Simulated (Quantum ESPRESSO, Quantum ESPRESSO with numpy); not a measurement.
# Carriers in Al5Ga3N8 (alloy, x = 0.375, one random ordering in a cell of 16 atoms, cell built by hand), part 7 of 7

How do electrons and holes move in Al5Ga3N8 (alloy, x = 0.375, one random ordering in a cell of 16 atoms, cell built by hand)? Find the band edges, their curvature and the transport coefficients against doping.

Quantum ESPRESSO 7.5; DFT PBEsol, scalar-relativistic, plane waves, GBRV ultrasoft pseudopotentials.

So far. Step 6 (Bands along a path): On this path the gap is direct, 3.04 eV, with the valence top at Γ and the conduction bottom at Γ. Step 7 (Effective masses): The refined gap is 3.038 eV, within a few meV of the value on the ground-state mesh.

The structure was built from a prototype and need not be the compound's stable phase.

## 8. Boltzmann transport at constant relaxation time

Boltzmann transport with one relaxation time: doping only moves the chemical potential, and τ drops out of the Seebeck and Hall coefficients.

This step: DFT PBEsol, scalar-relativistic, plane waves, GBRV ultrasoft pseudopotentials (Quantum ESPRESSO with numpy post-processing).

Numbers from this step:

```yaml
hole_density_of_states_mass_at_300_k: 3.14 m_e, all valleys
electron_density_of_states_mass_at_300_k: 0.278 m_e, all valleys; rough where light
gap_used: 3.038 eV
```

Rigid bands, constant relaxation time; rows that the mesh does not resolve are left out; y agrees with x. Transport, by row, the first 40 of 48 rows:

```tsv
T (K)	doping (cm^-3, + holes)	mu - E_VBM (eV)	S x (uV/K)	S z (uV/K)	sigma/tau x (1/(Ω m s))	sigma/tau z (1/(Ω m s))	kappa_e/tau x (W/(m K s))	kappa_e/tau z (W/(m K s))	S² sigma/tau x (W/(m K² s))	S² sigma/tau z (W/(m K² s))	R_H, B along z (cm³/C)	Lorenz number (1e-8 V²/K²)	conductivity mass (m_e)	minority/majority carriers	mean S with tau ~ 1/DOS (uV/K)
300	-1.00e21	3.558	-28.6	-29.1	6.64e19	6.62e19	4.80e14	4.78e14	5.43e10	5.62e10	-0.00613	2.41	0.425	2.40e-61	-14.8
300	-3.00e20	3.35	-53.5	-57.2	2.18e19	2.09e19	1.57e14	1.49e14	6.22e10	6.83e10	-0.0207	2.4	0.394	2.40e-57	-22.9
300	-1.00e20	3.238	-77.4	-91	8.05e18	6.80e18	6.07e13	5.14e13	4.83e10	5.63e10	-0.063	2.51	0.369	5.60e-55	-13.3
300	-3.00e19	3.146	-100.3	-111.4	2.79e18	2.02e18	2.09e13	1.65e13	2.81e10	2.51e10	-0.21	2.56	0.334	6.50e-53	-39
300	-1.00e19	3.085	-155.2	-161	1.01e18	7.02e17	6.66e12	5.03e12	2.43e10	1.82e10	-0.628	2.25	0.311	2.10e-51	-99.5
300	-3.00e18	3.039	-242	-246.2	3.15e17	2.17e17	1.93e12	1.43e12	1.84e10	1.32e10	-2.09	2.08	0.299	4.10e-50	-182.8
300	-1.00e18	3.006	-331.3	-335.1	1.06e17	7.31e16	6.33e11	4.67e11	1.17e10	8.21e9	-6.27	2.02	0.296	4.40e-49	-270.1
300	-1.00e17	2.945	-527.3	-530.8	1.07e16	7.35e15	6.28e10	4.62e10	2.97e9	2.07e9	-62.7	1.99	0.294	4.80e-47	-465
300	1.00e17	0.1873	862.1	867.1	2.32e15	1.87e15	1.42e10	1.26e10	1.72e9	1.40e9	35.9	2.1	1.3	4.80e-47	791
300	1.00e18	0.1277	663.8	668.7	2.32e16	1.87e16	1.42e11	1.26e11	1.02e10	8.34e9	3.59	2.1	1.3	4.80e-49	592.7
300	3.00e18	0.0992	569.2	574.2	6.95e16	5.60e16	4.25e11	3.77e11	2.25e10	1.85e10	1.19	2.1	1.3	5.30e-50	498.2
300	1.00e19	0.0677	466	471.1	2.32e17	1.86e17	1.42e12	1.26e12	5.03e10	4.14e10	0.357	2.1	1.3	4.70e-51	395.2
300	3.00e19	0.0382	372.7	378	6.95e17	5.59e17	4.27e12	3.79e12	9.65e10	7.99e10	0.117	2.11	1.3	5.00e-52	302.5
300	1.00e20	0.0035	273.6	280	2.31e18	1.86e18	1.43e13	1.27e13	1.73e11	1.46e11	0.0338	2.13	1.31	3.90e-53	205.2
300	3.00e20	-0.0341	191.1	200.3	6.83e18	5.53e18	4.30e13	3.82e13	2.49e11	2.22e11	0.0107	2.16	1.32	3.10e-54	128
300	1.00e21	-0.0913	116.4	128.6	2.18e19	1.87e19	1.40e14	1.23e14	2.95e11	3.10e11	0.00312	2.15	1.36	1.00e-55	76.8
600	-1.00e21	3.551	-56.3	-57.4	6.60e19	6.58e19	9.21e14	9.17e14	2.09e11	2.17e11	-0.00614	2.33	0.428	7.30e-31	-29.5
600	-3.00e20	3.336	-100.4	-106.5	2.15e19	2.06e19	3.02e14	2.83e14	2.17e11	2.34e11	-0.0208	2.32	0.398	1.60e-28	-43.4
600	-1.00e20	3.212	-144.2	-160.2	7.83e18	6.84e18	1.17e14	1.02e14	1.63e11	1.76e11	-0.0632	2.49	0.376	5.30e-27	-48.6
600	-3.00e19	3.109	-201.1	-221.7	2.58e18	2.04e18	4.01e13	3.41e13	1.04e11	1.01e11	-0.212	2.65	0.352	1.30e-25	-100
600	-1.00e19	3.035	-273.7	-293.8	9.00e17	6.88e17	1.38e13	1.17e13	6.74e10	5.94e10	-0.637	2.63	0.34	1.60e-24	-176.5
600	-3.00e18	2.965	-368.3	-387.8	2.76e17	2.08e17	4.15e12	3.54e12	3.74e10	3.12e10	-2.12	2.6	0.334	2.10e-23	-272.8
600	-1.00e18	2.906	-460.3	-479.5	9.25e16	6.94e16	1.39e12	1.18e12	1.96e10	1.60e10	-6.37	2.59	0.332	1.90e-22	-365.2
600	-1.00e17	2.786	-657.4	-676.5	9.28e15	6.95e15	1.39e11	1.18e11	4.01e9	3.18e9	-63.7	2.58	0.331	2.00e-20	-562.6
600	1.00e17	0.4402	962.9	973.1	2.16e15	1.87e15	2.24e10	1.99e10	2.00e9	1.77e9	32.5	1.75	1.37	2.00e-20	900.6
600	1.00e18	0.3211	764.5	774.7	2.16e16	1.87e16	2.24e11	1.99e11	1.26e10	1.12e10	3.25	1.75	1.37	2.00e-22	702.2
600	3.00e18	0.2642	669.8	680.1	6.48e16	5.61e16	6.73e11	5.98e11	2.90e10	2.59e10	1.08	1.75	1.37	2.20e-23	607.7
600	1.00e19	0.2018	566.2	576.4	2.16e17	1.87e17	2.24e12	1.99e12	6.92e10	6.21e10	0.325	1.75	1.37	2.00e-24	504.2
600	3.00e19	0.1444	471.9	482.1	6.47e17	5.61e17	6.72e12	5.97e12	1.44e11	1.30e11	0.108	1.74	1.37	2.20e-25	410.3
600	1.00e20	0.0801	369.4	379.5	2.15e18	1.87e18	2.23e13	1.98e13	2.93e11	2.69e11	0.0323	1.74	1.37	1.90e-26	309.2
600	3.00e20	0.0178	277.9	287.9	6.40e18	5.61e18	6.65e13	5.89e13	4.94e11	4.65e11	0.0107	1.74	1.38	1.90e-27	221.8
600	1.00e21	-0.0627	183.2	191.4	2.08e19	1.88e19	2.17e14	1.92e14	6.98e11	6.88e11	0.00318	1.73	1.4	1.20e-28	138.4
900	-1.00e21	3.54	-82	-83.7	6.52e19	6.51e19	1.32e15	1.31e15	4.38e11	4.56e11	-0.00615	2.24	0.432	1.50e-20	-43.5
900	-3.00e20	3.312	-139.8	-146.7	2.12e19	2.04e19	4.31e14	4.04e14	4.14e11	4.38e11	-0.0208	2.24	0.404	9.70e-19	-65.2
900	-1.00e20	3.172	-200	-214.6	7.55e18	6.82e18	1.63e14	1.45e14	3.02e11	3.14e11	-0.0632	2.38	0.386	1.80e-17	-92.6
900	-3.00e19	3.051	-277.9	-297.5	2.39e18	2.05e18	5.38e13	4.68e13	1.85e11	1.81e11	-0.212	2.51	0.372	2.80e-16	-160.7
900	-1.00e19	2.955	-361.7	-382.7	8.16e17	6.84e17	1.86e13	1.61e13	1.07e11	1.00e11	-0.639	2.56	0.365	2.90e-15	-243.5
900	-3.00e18	2.858	-461	-482.6	2.47e17	2.05e17	5.66e12	4.90e12	5.26e10	4.78e10	-2.13	2.57	0.362	3.40e-14	-342.8
900	-1.00e18	2.772	-554.4	-576.1	8.27e16	6.85e16	1.89e12	1.64e12	2.54e10	2.27e10	-6.4	2.58	0.361	3.10e-13	-436.1
900	-1.00e17	2.592	-752.2	-773.9	8.28e15	6.85e15	1.90e11	1.64e11	4.68e9	4.10e9	-64	2.58	0.361	3.10e-11	-634
```

Mean of the diagonal. Seebeck coefficient against p-type doping:

```tsv
p-type doping (cm^-3)	300 K (μV/K)	600 K (μV/K)	900 K (μV/K)
1.0e17	864	966	1013
1.0e18	665	768	815
3.0e18	571	673	720
1.0e19	468	570	616
3.0e19	374	475	522
1.0e20	276	373	419
3.0e20	194	281	325
1.0e21	120	186	224
```

The density of states has structure finer than the step of the table below, so its rows give means over 0.2 eV, whole bins alone (the curve runs from -1.5 to 4.5 eV). Peaks (eV: height): -0.98: 12.7, -0.62: 12.5.

Density of states against energy, zero at the valence-band maximum; means over each step:

energy (eV), density of states (states/eV/cell) and a bar:
```
     -1.4       12.1 #############################
     -1.2       11.5 ############################
     -1.0       12.3 ##############################
     -0.8       11.0 ###########################
     -0.6       10.5 ##########################
     -0.4        6.7 ################
     -0.2        5.2 #############
      0.0        0.9 ##
      0.2        0.0 
      0.4        0.0 
      0.6        0.0 
      0.8        0.0 
      1.0        0.0 
      1.2        0.0 
      1.4        0.0 
      1.6        0.0 
      1.8        0.0 
      2.0        0.0 
      2.2        0.0 
      2.4        0.0 
      2.6        0.0 
      2.8        0.0 
      3.0        0.0 
      3.2        0.2 
      3.4        0.5 #
      3.6        0.8 ##
      3.8        1.1 ###
      4.0        1.4 ###
      4.2        1.7 ####
      4.4        2.1 #####
```

Settings: bands on 10×10×10 points, 657 star functions (5 a point), sums on 60×60×72; no shift of the gap.

The thermal density-of-states mass of electrons, 0.28 mₑ, agrees with 0.28 mₑ from the curvature and the valley count.

## 9. What came out

```
gap                                                      : 3.038 eV, direct
valence-band maximum                                     : Γ
conduction-band minimum                                  : Γ
electron masses (mₑ)                                     : 0.251, 0.251, 0.359
hole masses along [100], from the top branch down (mₑ)   : 12.1, 0.216
hole masses along [001], from the top branch down (mₑ)   : 1.21, 1.21
Seebeck coefficient at 300 K, n-type 1e19 cm⁻³ (x, y, z) : -155, -155, -161 µV/K
Seebeck coefficient at 300 K, p-type 1e19 cm⁻³ (x, y, z) : 466, 466, 471 µV/K
```

What this shows: Al5Ga3N8 (alloy, x = 0.375, one random ordering in a cell of 16 atoms, cell built by hand) has a direct gap of 3.04 eV at this level, from Γ to Γ, with conductivity masses of 0.28 mₑ (from the curvature) for electrons and 1.3 mₑ (thermal average) for holes. The valence top is 2-fold degenerate, so holes have several branches whose masses depend on direction. At 1e20 cm⁻³ and 300 K the power factor over τ is larger for holes, by a factor of 3.2; equal relaxation times are assumed, which favours heavy bands. Between 1e17 and 1e18 cm⁻³ the Seebeck coefficient of holes falls by 198 µV/K, the (k/e) ln 10 = 198 µV/K a decade of a non-degenerate gas. Semilocal functionals usually give gaps that are too small, and light masses that are too light along with them. Spin–orbit coupling is left out, which can shift and split bands of the heavier elements. One small ordered cell stands for the alloy; a random alloy has other splittings and another bowing.

Wall times in the study that this comes from, which may hold more runs than are used here (Quantum ESPRESSO's pw.x, PBEsol, Al5Ga3N8, 16 atoms, cutoff 45 Ry), all on 4 MPI ranks of Arm Neoverse V2, shared host:

| run | k-mesh | dense mesh | runs | wall time |
| --- | --- | --- | --- | --- |
| SCF | 4×4×4 | – | 2 | 69 to 74 s each |
| cell relaxation | 4×4×4 | – | 1 | 7.1 min |
| states at fixed density | 10×10×10 | 10×10×10 | 1 | 5.9 min |
| bands at fixed density | – | – | 2 | 4 to 4.3 min each |

Each time is that of one step. Some steps read the files of earlier runs, which need not all be listed here.

[Launcher and loader lines and one remark on files are left out of these logs.]

[Logs are printed without paths, hosts, clocks, repeated set-up lines and the standing remarks that a program may print on its own settings, such as how far it seeks lower states.]

[Hosts, paths, dates, database ids (printed as entryN), source tags and the programs' standing remarks are cut or masked in the printed files.]
